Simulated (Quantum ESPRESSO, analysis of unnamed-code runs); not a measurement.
# Calculated records

### Te_Si in Si (Fd-3m): configuration coordinates (+1/0) (Quantum ESPRESSO)

The cell holds 64 atoms: 63 Si and 1 Te. Cell: a = 10.936 Å, b = 10.936 Å, c = 10.936 Å, α = 90.0°, β = 90.0°, γ = 90.0°. It derives from Si. Nearest the centre at fractional (0.500, 0.500, 0.500): Te57 at 0.00 Å, Si38 at 2.71 Å, Si16 at 2.72 Å, Si61 at 2.72 Å, Si23 at 2.72 Å, Si28 at 3.91 Å, Si50 at 3.91 Å, Si27 at 3.91 Å.

| Property | Result |
| --- | --- |
| method | Quantum ESPRESSO plane-wave DFT, PBE, GBRV 1.5 PBE potentials; relaxation of all atoms of a defect supercell at fixed charge in a uniform background (and 2 further levels or steps) |
| program | Quantum ESPRESSO 7.5 and analysis of the unnamed code runs 0.2.0 |
| settings of one run | cutoff 612.256 eV, 137 bands, potential files Te: te_pbe_v1.uspp.F.UPF, Si: si_pbe_v1.uspp.F.UPF, valence Te: 6.0, Si: 4.0 e, potential kinds Te: us, Si: us |
| cost | 10 runs, 58 min in all on 4 MPI ranks of Arm Neoverse V1, shared host (the runs of this entry) |
| notes | The program’s warnings: negative rho. These are differences at fixed charge from uncorrected cell energies; ions beyond the cell can’t answer, so in an ionic host they are too small. No level is placed here, since that needs the host’s edges and a correction. Limits: one start from small random displacements, which can miss a deeper distorted minimum; one cell of 64 atoms at the zone centre, images 10.9 Å apart; that one point can miss the host’s band edges, so a level near an edge may be bound by the sampling alone; PBE makes the gap too small and tends to spread out bound carriers; no spin–orbit coupling, which matters for the heavy atoms here. |
| ΔQ | 0.49 amu½ Å |
| relaxation energy of charge plus 1 | 0.04 eV |
| relaxation energy of charge 0 | 0.04 eV |
| Huang–Rhys factor of charge 0 | 1.1 |

The change of charge moves the atoms by ΔQ = 0.49 amu½ Å, and the cell's lattice takes up 0.04 eV (charge +1) and 0.04 eV (charge 0). From the minimum of charge 0 to that of charge +1 the largest moves are 0.03 to 0.04 Å, by 4 Si atoms, 2.7 Å from the defect's centre.

[Hosts, paths, dates, database ids (printed as entryN), source tags and the programs' standing remarks are cut or masked in the printed files.]
